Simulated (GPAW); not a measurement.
# Ag L₃ ELNES/XANES of ZnAg (Cmmm) from DFT

Aim: the near-edge shape at the Ag L₃ edge of ZnAg (Cmmm), and what the core hole does to it.

Main program and level: GPAW 26.7.0; X-ray absorption from dipole matrix elements to empty bands, plane-wave PAW LDA.

This is a report of a sequence of runs, with most program output left out.

## 1. Starting point

Symmetry: Cmmm, No. 65, orthorhombic system. Conventional cell: a = 3.102 Å, b = 4.599 Å, c = 4.429 Å, α = 90.00°, β = 90.00°, γ = 90.00°. Nearest to Ag lie 4 Zn at 2.70 Å and 4 Ag at 2.77 Å. Nearest to Zn lie 4 Ag at 2.70 Å and 4 Zn at 2.77 Å. Farther neighbours are not listed.

Structure file:

```
Ag Zn
1.0
     1.55083   -2.29968    0.00000
     1.55083    2.29968    0.00000
     0.00000    0.00000    4.42916
Ag Zn
1 1
Direct
  0.00000 0.00000 0.00000
  0.50000 0.50000 0.50000
```

## 2. Ground state of the crystal

The ground state comes first: it tells whether the system has a gap, which decides how the excited electron is treated.

scf.py

```python
import numpy as np
from ase import Atoms
from ase.parallel import parprint, paropen
from gpaw import GPAW, PW, FermiDirac, Mixer, MixerDif, setup_paths
from gpaw.test import gen
setup_paths.insert(0, '.')
gen('Ag', name='nch2p', xcname='LDA', corehole=(2, 1, 0), write_xml=True)
from gpaw.mpi import world
world.barrier()

atoms = Atoms('AgZn',
    cell=[[1.55083222, -2.29968166, 0],
     [1.55083222, 2.29968166, 0],
     [0, 0, 4.42916164]],
    scaled_positions=[[0, 0, 0],
     [0.5, 0.5, 0.5]],
    pbc=True)
atoms.calc = calc = GPAW(legacy_gpaw=True, mode=PW(430, force_complex_dtype=True), xc='LDA', setups={0: 'nch2p'},
    kpts={'size': (10, 10, 6), 'gamma': True}, occupations=FermiDirac(0.05),
    charge=0, mixer=Mixer(0.1, 5, 50), maxiter=150,
    convergence={'density': 0.0001, 'eigenstates': 1e-6}, txt='scf.txt')
energy = atoms.get_potential_energy() + calc.get_reference_energy()
ef = calc.get_fermi_level()
out = dict(energy=energy, fermi=ef, forces=atoms.get_forces().tolist())
parprint(f'all-electron energy {energy:.4f} eV, Fermi level {ef:.4f} eV')
ev = np.array([[calc.get_eigenvalues(k, s) for k in range(len(calc.get_ibz_k_points()))] for s in range(calc.get_number_of_spins())])
out['homo'], out['lumo'], out['counts'] = ev[ev < ef].max(), ev[ev > ef].min(), sorted(set((ev < ef).sum((0, 2)).tolist()))
out['filled'] = (ev[:, 0] < ef).sum(1).tolist()
import json
with paropen('out.json', 'w') as f:
    json.dump(out, f)
```

On the command line:

```sh
> OMP_NUM_THREADS=1 mpirun -n 4 gpaw python scf.py
```

Elapsed: 7.2 s, on 4 MPI ranks of Intel Xeon 6975P-C (Granite Rapids), shared host; peak memory 0.17 GiB.

The mesh shows no gap, so the system is treated as a metal and the core electron is put at the Fermi level (neutral cell).

## 3. Spectrum without a core hole, Ag atom 1

Without a hole the spectrum is the empty density of states of the right symmetry on the absorber, weighted by matrix elements. It needs only the small cell and serves as the baseline. The data set with a hole of occupation 0 only carries the core orbital.

The absorber has 4 Zn at 2.70 Å, 4 Ag at 2.77 Å, 2 Ag at 3.10 Å and 4 Zn at 3.19 Å (cube and octahedron, as in bcc, site symmetry mmm).

xas.py

```python
import numpy as np
from ase import Atoms
from ase.parallel import parprint, paropen
from gpaw import GPAW, PW, FermiDirac, Mixer, MixerDif, setup_paths
from gpaw.test import gen
setup_paths.insert(0, '.')
gen('Ag', name='nch2p', xcname='LDA', corehole=(2, 1, 0), write_xml=True)
from gpaw.mpi import world
world.barrier()

atoms = Atoms('AgZn',
    cell=[[1.55083222, -2.29968166, 0],
     [1.55083222, 2.29968166, 0],
     [0, 0, 4.42916164]],
    scaled_positions=[[0, 0, 0],
     [0.5, 0.5, 0.5]],
    pbc=True)
atoms.calc = calc = GPAW(legacy_gpaw=True, mode=PW(430, force_complex_dtype=True), xc='LDA', setups={0: 'nch2p'},
    kpts={'size': (13, 13, 8), 'gamma': True}, occupations=FermiDirac(0.1),
    charge=0, mixer=Mixer(0.1, 5, 50), maxiter=150,
    convergence={'density': 0.0001, 'eigenstates': 1e-6}, txt='scf.txt')
energy = atoms.get_potential_energy() + calc.get_reference_energy()
ef = calc.get_fermi_level()
out = dict(energy=energy, fermi=ef, forces=atoms.get_forces().tolist())
parprint(f'all-electron energy {energy:.4f} eV, Fermi level {ef:.4f} eV')
ev = np.array([[calc.get_eigenvalues(k, s) for k in range(len(calc.get_ibz_k_points()))] for s in range(calc.get_number_of_spins())])
out['homo'], out['lumo'], out['counts'] = ev[ev < ef].max(), ev[ev > ef].min(), sorted(set((ev < ef).sum((0, 2)).tolist()))
out['filled'] = (ev[:, 0] < ef).sum(1).tolist()

from ase.units import Ha
from gpaw.xas import dipole_matrix_elements
nb = int(calc.get_number_of_electrons() / 2) + 22
top = nb
nscf = calc.fixed_density(kpts={'size': (7, 7, 4), 'gamma': True},
    convergence={'eigenstates': 1.0}, txt='nscf.txt')
nscf.diagonalize_full_hamiltonian(nbands=nb)
cell = atoms.cell.array
ops = [cell.T @ U.T @ np.linalg.inv(cell.T) for U in nscf.wfs.kd.symmetry.op_scc]
E = np.arange(-25, 34, 0.1)
fwhm = np.interp(E, [4, 25], [2.4, 3.5])
Y, X, zero, highest = 0, 0, 1e9, 1e9
for spin in range(nscf.get_number_of_spins()):
    wfs = nscf.wfs
    mine = wfs.bd.get_slice()  # this rank's bands
    A = dipole_matrix_elements(wfs.setups[0])
    eps = np.zeros((wfs.kd.nibzkpts, nb))
    d = np.zeros((3, A.shape[1], wfs.kd.nibzkpts, nb), complex)
    for kpt in wfs.kpt_u:
        if kpt.s == spin and 0 in kpt.P_ani:
            eps[kpt.k, mine] = kpt.eps_n * Ha
            d[:, :, kpt.k, mine] = (kpt.weight * wfs.nspins / 2) ** 0.5 * np.inner(A, kpt.P_ani[0])
    world.sum(eps)
    world.sum(d)
    T = np.einsum('amkn,bmkn->abkn', d, d.conj()).real
    T = sum(np.einsum('ai,ijkn,bj->abkn', R, T, R) for R in ops) / len(ops)
    empty = eps > ef
    zero, highest = min(zero, eps[empty].min()), min(highest, eps[:, top - 1].min())
    lines = [(eps, T, empty)] if spin == 0 else lines + [(eps, T, empty)]
for eps, T, empty in lines:
    f = np.einsum('aakn->akn', T).reshape(3, -1)
    x = eps.ravel() - zero
    w = np.interp(x, E, fwhm) / 2.35482
    g = np.exp(-0.5 * ((E[:, None] - x) / w) ** 2) / (w * (2 * np.pi) ** 0.5)
    Y = Y + (f * empty.ravel()) @ g.T
    X = X + (f * ~empty.ravel()) @ g.T
out.update(E=E.round(2).tolist(), xas=Y.tolist(), xes=X.tolist(), zero=zero, valid=highest - zero, nk=len(eps), nb=nb)
for i in range(0, len(E), 10):
    parprint(f'{E[i]:7.2f}', *(f'{v:10.3e}' for v in Y[:, i]))
import json
with paropen('out.json', 'w') as f:
    json.dump(out, f)
```

On the command line:

```sh
> OMP_NUM_THREADS=1 mpirun -n 4 gpaw python xas.py
```

The job ended after 16 s (4 MPI ranks; peak memory 0.24 GiB; 63 s of CPU time).

The Ag L₃ spectrum, Ag atom 1, no core hole (energy from the lowest empty level; intensity scaled to a mean of 1 over the first 20 eV; polarised curves are means over the symmetry-equivalent atoms):

| E (eV) | isotropic | ε ∥ x | ε ∥ y | ε ∥ z |
| --- | --- | --- | --- | --- |
| -2.0 | 0.04 | 0.04 | 0.04 | 0.04 |
| -1.4 | 0.11 | 0.11 | 0.11 | 0.11 |
| -0.8 | 0.26 | 0.27 | 0.25 | 0.28 |
| -0.2 | 0.48 | 0.49 | 0.43 | 0.51 |
| 0.4 | 0.70 | 0.71 | 0.61 | 0.77 |
| 1.0 | 0.88 | 0.88 | 0.75 | 1.00 |
| 1.6 | 1.02 | 1.01 | 0.87 | 1.16 |
| 2.2 | 1.13 | 1.12 | 0.99 | 1.28 |
| 2.8 | 1.20 | 1.19 | 1.08 | 1.33 |
| 3.4 | 1.21 | 1.21 | 1.12 | 1.31 |
| 4.0 | 1.16 | 1.15 | 1.10 | 1.23 |
| 4.6 | 1.07 | 1.06 | 1.03 | 1.12 |
| 5.2 | 0.99 | 0.97 | 0.95 | 1.03 |
| 5.8 | 0.95 | 0.94 | 0.91 | 1.00 |
| 6.4 | 0.97 | 0.97 | 0.92 | 1.02 |
| 7.0 | 1.01 | 1.00 | 0.97 | 1.06 |
| 7.6 | 1.03 | 1.01 | 1.01 | 1.07 |
| 8.2 | 1.00 | 0.98 | 1.00 | 1.02 |
| 8.8 | 0.93 | 0.93 | 0.95 | 0.93 |
| 9.4 | 0.88 | 0.89 | 0.90 | 0.86 |
| 10.0 | 0.89 | 0.90 | 0.92 | 0.85 |
| 10.6 | 0.97 | 0.97 | 1.03 | 0.92 |
| 11.2 | 1.08 | 1.07 | 1.15 | 1.02 |
| 11.8 | 1.15 | 1.15 | 1.22 | 1.09 |
| 12.4 | 1.15 | 1.16 | 1.21 | 1.08 |
| 13.0 | 1.08 | 1.11 | 1.12 | 1.00 |
| 13.6 | 0.98 | 1.03 | 1.01 | 0.91 |
| 14.2 | 0.91 | 0.96 | 0.92 | 0.84 |
| 14.8 | 0.85 | 0.90 | 0.86 | 0.79 |
| 15.4 | 0.81 | 0.85 | 0.81 | 0.77 |
| 16.0 | 0.79 | 0.81 | 0.79 | 0.76 |
| 16.6 | 0.79 | 0.80 | 0.79 | 0.79 |
| 17.2 | 0.85 | 0.85 | 0.85 | 0.85 |
| 17.8 | 0.96 | 0.95 | 0.97 | 0.96 |
| 18.4 | 1.10 | 1.08 | 1.12 | 1.09 |
| 19.0 | 1.22 | 1.20 | 1.25 | 1.21 |
| 19.6 | 1.30 | 1.27 | 1.34 | 1.30 |
| 20.2 | 1.34 | 1.30 | 1.37 | 1.35 |
| 20.8 | 1.33 | 1.27 | 1.34 | 1.36 |
| 21.4 | 1.29 | 1.23 | 1.30 | 1.34 |
| 22.0 | 1.24 | 1.18 | 1.25 | 1.30 |
| 22.6 | 1.20 | 1.14 | 1.22 | 1.24 |
| 23.2 | 1.17 | 1.12 | 1.19 | 1.19 |
| 23.8 | 1.14 | 1.12 | 1.15 | 1.16 |
| 24.4 | 1.13 | 1.12 | 1.12 | 1.14 |
| 25.0 | 1.13 | 1.13 | 1.10 | 1.15 |
| 25.6 | 1.13 | 1.14 | 1.09 | 1.16 |
| 26.2 | 1.13 | 1.14 | 1.09 | 1.16 |
| 26.8 | 1.12 | 1.13 | 1.09 | 1.15 |
| 27.4 | 1.10 | 1.12 | 1.07 | 1.11 |
| 28.0 | 1.07 | 1.10 | 1.05 | 1.05 |
| 28.6 | 1.04 | 1.08 | 1.02 | 1.00 |
| 29.2 | 1.01 | 1.06 | 0.99 | 0.97 |
| 29.8 | 0.98 | 1.03 | 0.97 | 0.95 |
| 30.4 | 0.96 | 0.99 | 0.95 | 0.95 |
| 31.0 | 0.94 | 0.95 | 0.93 | 0.95 |
| 31.6 | 0.93 | 0.91 | 0.92 | 0.96 |

Main maxima below 30 eV (height): 3.2 eV (1.22), 7.6 eV (1.03), 12.0 eV (1.16) and 20.4 eV (1.34). At an L edge the dipole rule selects empty d and s states; the absorber's d shell is nominally full, so the onset shows only d character mixed into the empty bands.

The same matrix elements for filled bands give the Ag L₃ emission of Ag atom 1 (ground-state approximation; energy from the lowest empty level, largest value 1):

| E (eV) | emission |
| --- | --- |
| -24.00 | 0.00 |
| -23.25 | 0.00 |
| -22.50 | 0.00 |
| -21.75 | 0.00 |
| -21.00 | 0.00 |
| -20.25 | 0.00 |
| -19.50 | 0.00 |
| -18.75 | 0.00 |
| -18.00 | 0.00 |
| -17.25 | 0.00 |
| -16.50 | 0.00 |
| -15.75 | 0.00 |
| -15.00 | 0.00 |
| -14.25 | 0.00 |
| -13.50 | 0.00 |
| -12.75 | 0.00 |
| -12.00 | 0.00 |
| -11.25 | 0.00 |
| -10.50 | 0.00 |
| -9.75 | 0.01 |
| -9.00 | 0.03 |
| -8.25 | 0.07 |
| -7.50 | 0.18 |
| -6.75 | 0.39 |
| -6.00 | 0.69 |
| -5.25 | 0.94 |
| -4.50 | 0.98 |
| -3.75 | 0.75 |
| -3.00 | 0.42 |
| -2.25 | 0.20 |
| -1.50 | 0.09 |
| -0.75 | 0.05 |
| 0.00 | 0.03 |
| 0.75 | 0.01 |
| 1.50 | 0.00 |
| 2.25 | 0.00 |
| 3.00 | 0.00 |

Emission maxima: -4.8 eV (1.00).

## 4. Reference energy of the supercell

The photon energy needs a difference of total energies, so the cell and mesh of the coming hole run are first run without a hole.

scf.py: that of step 2 with these lines changed.

```diff
@@ -10,11 +10,25 @@
 
-atoms = Atoms('AgZn',
-    cell=[[1.55083222, -2.29968166, 0],
-     [1.55083222, 2.29968166, 0],
-     [0, 0, 4.42916164]],
+atoms = Atoms('Ag8Zn8',
+    cell=[[-4.65249666, -2.29968166, -4.42916164],
+     [4.65249666, 2.29968166, -4.42916164],
+     [-1.55083222, -6.89904498, 0]],
     scaled_positions=[[0, 0, 0],
-     [0.5, 0.5, 0.5]],
+     [0.5, 0.5, 0],
+     [0.625, 0.375, 0.25],
+     [0.25, 0.75, 0.5],
+     [0.75, 0.25, 0.5],
+     [0.375, 0.625, 0.75],
+     [0.125, 0.875, 0.25],
+     [0.875, 0.125, 0.75],
+     [0.5625, 0.9375, 0.125],
+     [0.0625, 0.4375, 0.125],
+     [0.1875, 0.3125, 0.375],
+     [0.8125, 0.6875, 0.625],
+     [0.3125, 0.1875, 0.625],
+     [0.9375, 0.5625, 0.875],
+     [0.6875, 0.8125, 0.375],
+     [0.4375, 0.0625, 0.875]],
     pbc=True)
 atoms.calc = calc = GPAW(legacy_gpaw=True, mode=PW(430, force_complex_dtype=True), xc='LDA', setups={0: 'nch2p'},
-    kpts={'size': (10, 10, 6), 'gamma': True}, occupations=FermiDirac(0.05),
+    kpts={'size': (3, 3, 3), 'gamma': True}, occupations=FermiDirac(0.1),
     charge=0, mixer=Mixer(0.1, 5, 50), maxiter=150,
```

On the command line:

```sh
> OMP_NUM_THREADS=1 mpirun -n 4 gpaw python scf.py
```

Elapsed: 49 s, on 4 MPI ranks; peak memory 0.31 GiB.

Reference energy: -1546066.520 eV with the cores included.

## 5. Spectrum with XCH, Ag atom 1

The holes are 6.8 Å apart. In GPAW the data set carries the hole's charge, so charge=0 means a charged cell and charge=-1 a neutral one. The excited electron is kept in the cell, where it fills the lowest empty states and screens the hole. After the field has converged, empty bands are computed with the density fixed and the dipole matrix elements are summed.

xas.py: that of step 3 with these lines changed.

```diff
@@ -6,3 +6,3 @@
 setup_paths.insert(0, '.')
-gen('Ag', name='nch2p', xcname='LDA', corehole=(2, 1, 0), write_xml=True)
+gen('Ag', name='fch2p', xcname='LDA', corehole=(2, 1, 1), write_xml=True)
 from gpaw.mpi import world
@@ -10,12 +10,26 @@
 
-atoms = Atoms('AgZn',
-    cell=[[1.55083222, -2.29968166, 0],
-     [1.55083222, 2.29968166, 0],
-     [0, 0, 4.42916164]],
+atoms = Atoms('Ag8Zn8',
+    cell=[[-4.65249666, -2.29968166, -4.42916164],
+     [4.65249666, 2.29968166, -4.42916164],
+     [-1.55083222, -6.89904498, 0]],
     scaled_positions=[[0, 0, 0],
-     [0.5, 0.5, 0.5]],
+     [0.5, 0.5, 0],
+     [0.625, 0.375, 0.25],
+     [0.25, 0.75, 0.5],
+     [0.75, 0.25, 0.5],
+     [0.375, 0.625, 0.75],
+     [0.125, 0.875, 0.25],
+     [0.875, 0.125, 0.75],
+     [0.5625, 0.9375, 0.125],
+     [0.0625, 0.4375, 0.125],
+     [0.1875, 0.3125, 0.375],
+     [0.8125, 0.6875, 0.625],
+     [0.3125, 0.1875, 0.625],
+     [0.9375, 0.5625, 0.875],
+     [0.6875, 0.8125, 0.375],
+     [0.4375, 0.0625, 0.875]],
     pbc=True)
-atoms.calc = calc = GPAW(legacy_gpaw=True, mode=PW(430, force_complex_dtype=True), xc='LDA', setups={0: 'nch2p'},
-    kpts={'size': (13, 13, 8), 'gamma': True}, occupations=FermiDirac(0.1),
-    charge=0, mixer=Mixer(0.1, 5, 50), maxiter=150,
+atoms.calc = calc = GPAW(legacy_gpaw=True, mode=PW(430, force_complex_dtype=True), xc='LDA', setups={0: 'fch2p'},
+    kpts={'size': (3, 3, 3), 'gamma': True}, occupations=FermiDirac(0.1),
+    charge=-1, mixer=Mixer(0.1, 5, 50), maxiter=150,
     convergence={'density': 0.0001, 'eigenstates': 1e-6}, txt='scf.txt')
@@ -31,10 +45,9 @@
 from gpaw.xas import dipole_matrix_elements
-nb = int(calc.get_number_of_electrons() / 2) + 22
-top = nb
-nscf = calc.fixed_density(kpts={'size': (7, 7, 4), 'gamma': True},
-    convergence={'eigenstates': 1.0}, txt='nscf.txt')
-nscf.diagonalize_full_hamiltonian(nbands=nb)
+nb = int(calc.get_number_of_electrons() / 2) + 153
+top, nb = nb, nb + 8 + nb // 12
+nscf = calc.fixed_density(kpts={'size': (3, 3, 4), 'gamma': True}, nbands=nb,
+    convergence={'bands': top, 'eigenstates': 5e-3}, maxiter=60, txt='nscf.txt')
 cell = atoms.cell.array
 ops = [cell.T @ U.T @ np.linalg.inv(cell.T) for U in nscf.wfs.kd.symmetry.op_scc]
-E = np.arange(-25, 34, 0.1)
+E = np.arange(-6, 34, 0.1)
 fwhm = np.interp(E, [4, 25], [2.4, 3.5])
```

On the command line:

```sh
> OMP_NUM_THREADS=1 mpirun -n 4 gpaw python xas.py
```

It took 2 min on 4 MPI ranks; peak memory 0.56 GiB.

The Ag L₃ spectrum, Ag atom 1, excited-electron core hole (neutral cell) (energy from the lowest empty level; intensity scaled to a mean of 1 over the first 20 eV; polarised curves are means over the symmetry-equivalent atoms):

| E (eV) | isotropic | ε ∥ x | ε ∥ y | ε ∥ z |
| --- | --- | --- | --- | --- |
| -2.0 | 0.02 | 0.02 | 0.02 | 0.02 |
| -1.5 | 0.05 | 0.05 | 0.04 | 0.06 |
| -1.0 | 0.11 | 0.11 | 0.10 | 0.14 |
| -0.5 | 0.22 | 0.21 | 0.19 | 0.26 |
| 0.0 | 0.35 | 0.34 | 0.30 | 0.41 |
| 0.5 | 0.49 | 0.48 | 0.41 | 0.58 |
| 1.0 | 0.64 | 0.62 | 0.53 | 0.75 |
| 1.5 | 0.76 | 0.75 | 0.65 | 0.89 |
| 2.0 | 0.87 | 0.86 | 0.76 | 0.99 |
| 2.5 | 0.93 | 0.92 | 0.84 | 1.04 |
| 3.0 | 0.96 | 0.94 | 0.90 | 1.03 |
| 3.5 | 0.95 | 0.94 | 0.91 | 1.00 |
| 4.0 | 0.92 | 0.91 | 0.90 | 0.96 |
| 4.5 | 0.89 | 0.88 | 0.87 | 0.93 |
| 5.0 | 0.87 | 0.86 | 0.84 | 0.91 |
| 5.5 | 0.87 | 0.86 | 0.84 | 0.91 |
| 6.0 | 0.90 | 0.89 | 0.87 | 0.93 |
| 6.5 | 0.94 | 0.94 | 0.92 | 0.96 |
| 7.0 | 0.98 | 0.98 | 0.97 | 0.99 |
| 7.5 | 0.98 | 0.98 | 0.99 | 0.98 |
| 8.0 | 0.95 | 0.94 | 0.97 | 0.93 |
| 8.5 | 0.90 | 0.88 | 0.94 | 0.88 |
| 9.0 | 0.87 | 0.85 | 0.91 | 0.84 |
| 9.5 | 0.88 | 0.87 | 0.93 | 0.85 |
| 10.0 | 0.96 | 0.96 | 1.01 | 0.91 |
| 10.5 | 1.08 | 1.09 | 1.13 | 1.02 |
| 11.0 | 1.19 | 1.21 | 1.24 | 1.12 |
| 11.5 | 1.25 | 1.28 | 1.31 | 1.17 |
| 12.0 | 1.25 | 1.28 | 1.31 | 1.16 |
| 12.5 | 1.19 | 1.22 | 1.25 | 1.10 |
| 13.0 | 1.10 | 1.14 | 1.15 | 1.02 |
| 13.5 | 1.02 | 1.06 | 1.05 | 0.95 |
| 14.0 | 0.96 | 1.00 | 0.97 | 0.90 |
| 14.5 | 0.92 | 0.97 | 0.92 | 0.88 |
| 15.0 | 0.91 | 0.95 | 0.90 | 0.88 |
| 15.5 | 0.92 | 0.95 | 0.90 | 0.90 |
| 16.0 | 0.95 | 0.97 | 0.94 | 0.93 |
| 16.5 | 1.00 | 1.00 | 1.00 | 0.99 |
| 17.0 | 1.07 | 1.06 | 1.08 | 1.07 |
| 17.5 | 1.16 | 1.14 | 1.18 | 1.17 |
| 18.0 | 1.26 | 1.23 | 1.28 | 1.28 |
| 18.5 | 1.36 | 1.32 | 1.38 | 1.38 |
| 19.0 | 1.44 | 1.40 | 1.46 | 1.46 |
| 19.5 | 1.49 | 1.44 | 1.51 | 1.52 |
| 20.0 | 1.51 | 1.45 | 1.53 | 1.54 |
| 20.5 | 1.50 | 1.43 | 1.53 | 1.54 |
| 21.0 | 1.48 | 1.41 | 1.51 | 1.53 |
| 21.5 | 1.44 | 1.37 | 1.46 | 1.50 |
| 22.0 | 1.40 | 1.34 | 1.41 | 1.46 |
| 22.5 | 1.36 | 1.32 | 1.36 | 1.41 |
| 23.0 | 1.32 | 1.29 | 1.31 | 1.37 |
| 23.5 | 1.29 | 1.27 | 1.26 | 1.32 |
| 24.0 | 1.26 | 1.26 | 1.23 | 1.29 |
| 24.5 | 1.24 | 1.26 | 1.22 | 1.26 |
| 25.0 | 1.24 | 1.26 | 1.21 | 1.25 |
| 25.5 | 1.24 | 1.26 | 1.21 | 1.25 |
| 26.0 | 1.24 | 1.27 | 1.21 | 1.25 |
| 26.5 | 1.24 | 1.27 | 1.21 | 1.25 |
| 27.0 | 1.23 | 1.27 | 1.20 | 1.23 |
| 27.5 | 1.21 | 1.25 | 1.18 | 1.20 |
| 28.0 | 1.17 | 1.22 | 1.14 | 1.16 |
| 28.5 | 1.13 | 1.18 | 1.10 | 1.12 |
| 29.0 | 1.09 | 1.13 | 1.07 | 1.08 |
| 29.5 | 1.06 | 1.10 | 1.03 | 1.06 |
| 30.0 | 1.04 | 1.06 | 1.01 | 1.05 |
| 30.5 | 1.03 | 1.04 | 1.01 | 1.05 |
| 31.0 | 1.03 | 1.02 | 1.01 | 1.05 |
| 31.5 | 1.04 | 1.01 | 1.03 | 1.07 |
| 32.0 | 1.05 | 1.01 | 1.05 | 1.08 |

Main maxima below 30 eV (height): 3.0 eV (0.96), 7.2 eV (0.99), 11.8 eV (1.26) and 20.2 eV (1.51). 

## 6. Spectrum with FCH, Ag atom 1

The holes are 6.8 Å apart. In GPAW the data set carries the hole's charge, so charge=0 means a charged cell and charge=-1 a neutral one. The excited electron is left out and a uniform background balances the charge. After the field has converged, empty bands are computed with the density fixed and the dipole matrix elements are summed.

Changed against the first core-hole run: core hole to FCH.

xas.py: that of step 5 with these lines changed.

```diff
@@ -33,3 +33,3 @@
     kpts={'size': (3, 3, 3), 'gamma': True}, occupations=FermiDirac(0.1),
-    charge=-1, mixer=Mixer(0.1, 5, 50), maxiter=150,
+    charge=0, mixer=Mixer(0.1, 5, 50), maxiter=150,
     convergence={'density': 0.0001, 'eigenstates': 1e-6}, txt='scf.txt')
```

Wall time 2 min (4 MPI ranks); peak memory 0.56 GiB.

| E (eV) | first run | this run |
| --- | --- | --- |
| -2.0 | 0.02 | 0.01 |
| -1.0 | 0.11 | 0.09 |
| 0.0 | 0.35 | 0.31 |
| 1.0 | 0.64 | 0.58 |
| 2.0 | 0.87 | 0.83 |
| 3.0 | 0.96 | 0.96 |
| 4.0 | 0.92 | 0.96 |
| 5.0 | 0.87 | 0.90 |
| 6.0 | 0.90 | 0.89 |
| 7.0 | 0.98 | 0.97 |
| 8.0 | 0.95 | 0.99 |
| 9.0 | 0.87 | 0.90 |
| 10.0 | 0.96 | 0.92 |
| 11.0 | 1.19 | 1.13 |
| 12.0 | 1.25 | 1.28 |
| 13.0 | 1.10 | 1.18 |
| 14.0 | 0.96 | 1.02 |
| 15.0 | 0.91 | 0.93 |
| 16.0 | 0.95 | 0.94 |
| 17.0 | 1.07 | 1.04 |
| 18.0 | 1.26 | 1.22 |
| 19.0 | 1.44 | 1.41 |
| 20.0 | 1.51 | 1.53 |
| 21.0 | 1.48 | 1.53 |
| 22.0 | 1.40 | 1.46 |
| 23.0 | 1.32 | 1.38 |
| 24.0 | 1.26 | 1.30 |
| 25.0 | 1.24 | 1.27 |
| 26.0 | 1.24 | 1.27 |
| 27.0 | 1.23 | 1.27 |
| 28.0 | 1.17 | 1.22 |
| 29.0 | 1.09 | 1.14 |
| 30.0 | 1.04 | 1.08 |
| 31.0 | 1.03 | 1.05 |
| 32.0 | 1.05 | 1.06 |

The scaled spectrum changes by 4 % r.m.s. The highest intensity below 24 eV goes from 20.2 eV (1.51) to 20.4 eV (1.54).

The photon energy of the zero moves by -0.12 eV.

[end of part 1 of 2]

[Logs are printed without paths, hosts, clocks, repeated set-up lines and the standing remarks that a program may print on its own settings, such as how far it seeks lower states.]

[Hosts, paths, dates, database ids (printed as entryN), source tags and the programs' standing remarks are cut or masked in the printed files.]

[Lists of maxima count a maximum above −3 eV only where it reaches 4 % of the highest in the window and stands out from its surroundings by 2 % of it (1.5 % where it reaches 55 %); shoulders and weaker maxima are passed over, and of the rest the first, up to two pre-edge ones and the few strongest are named.]
